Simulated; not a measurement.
# Calculated records

```
! title: KRb3Cl4 (K on 25 % of the Rb sites, one arrangement): spectral function in the small cell's zone
! method: DFT, LDA, plane-wave PAW, default files, scalar-relativistic (and 1 further level or step)
! program: unnamed code
! settings of one run: cutoff 420 eV, 4×4×4 k-mesh, Fermi-Dirac occupations, smearing width 0.02 eV, photon energies (21.2, 40.8, 1486.7, 2984.3, 5414.7) eV, gaussian fwhm 0.15 eV, lorentzian fwhm at zero 0.2 eV, lorentzian slope 0.03 eV per eV, sample temperature 20 K, light linear, analyser angle 10 deg from the beam (unpolarised) or the polarisation (linear), emission gaussian fwhm 0.3 eV, DOS method Gaussian, spectral half width 0.05 eV, supercell matrix ([2, 0, 0], [0, 2, 0], [0, 0, 2]), primitive lattice ([3.7135, 0.0, 0.0], [0.0, 3.7135, 0.0], [0.0, 0.0, 3.7135]) Å, paw
! cost: 2 runs, 62 s in all on 4 threads of Arm Neoverse V1, shared host (the runs of this entry)
! notes: The structure was built from a prototype and need not be the compound’s stable phase. The program’s warnings: gradients without spin orbit. The window’s lower edge cuts through the K 3s line, so its counts, centres and shares of the area are artefacts of the cut. Semilocal Kohn–Sham gaps are too small.
! least gap of the main run, on its meshes and path: 5.22 eV
! valence top among the solved points: 0.00 eV, weight 0.49 at (0.50, 0.00, 0.50) of the small cell's zone
! conduction bottom among the solved points: 5.22 eV, weight 0.96 at (0.00, 0.00, 0.00) of the small cell's zone
! weight of the stored levels near the edges (6 eV each way at most) held by levels of under half a state: 17 %, in 5.1 levels a point
! strongest listed peak within 13 eV of the zero, at 1486.7 eV: 8.3 eV binding, mostly Rb 4p
! strongest listed peak within 13 eV of the zero, at 21.2 eV: 0.3 eV binding, mostly Cl 3p
CELL_PARAMETERS angstrom
7.42700 0.00000 0.00000
0.00000 7.42700 0.00000
0.00000 0.00000 7.42700
ATOMIC_POSITIONS crystal
K 0.00000 0.00000 0.00000
K 0.00000 0.00000 0.50000
Rb 0.00000 0.50000 0.00000
Rb 0.00000 0.50000 0.50000
Rb 0.50000 0.00000 0.00000
Rb 0.50000 0.00000 0.50000
Rb 0.50000 0.50000 0.00000
Rb 0.50000 0.50000 0.50000
Cl 0.24501 0.24501 0.25000
Cl 0.24501 0.24501 0.75000
Cl 0.24501 0.75499 0.25000
Cl 0.24501 0.75499 0.75000
Cl 0.75499 0.24501 0.25000
Cl 0.75499 0.24501 0.75000
Cl 0.75499 0.75499 0.25000
Cl 0.75499 0.75499 0.75000
```

[Logs are printed without paths, hosts, clocks, repeated set-up lines and the standing remarks that a program may print on its own settings, such as how far it seeks lower states.]

[Hosts, paths, dates, database ids (printed as entryN), source tags and the programs' standing remarks are cut or masked in the printed files.]

[Maps of the electrostatic potential energy from the program leave out the sawtooth potential of an applied field or a dipole correction, so their vacuum need not be flat; work functions include it.]
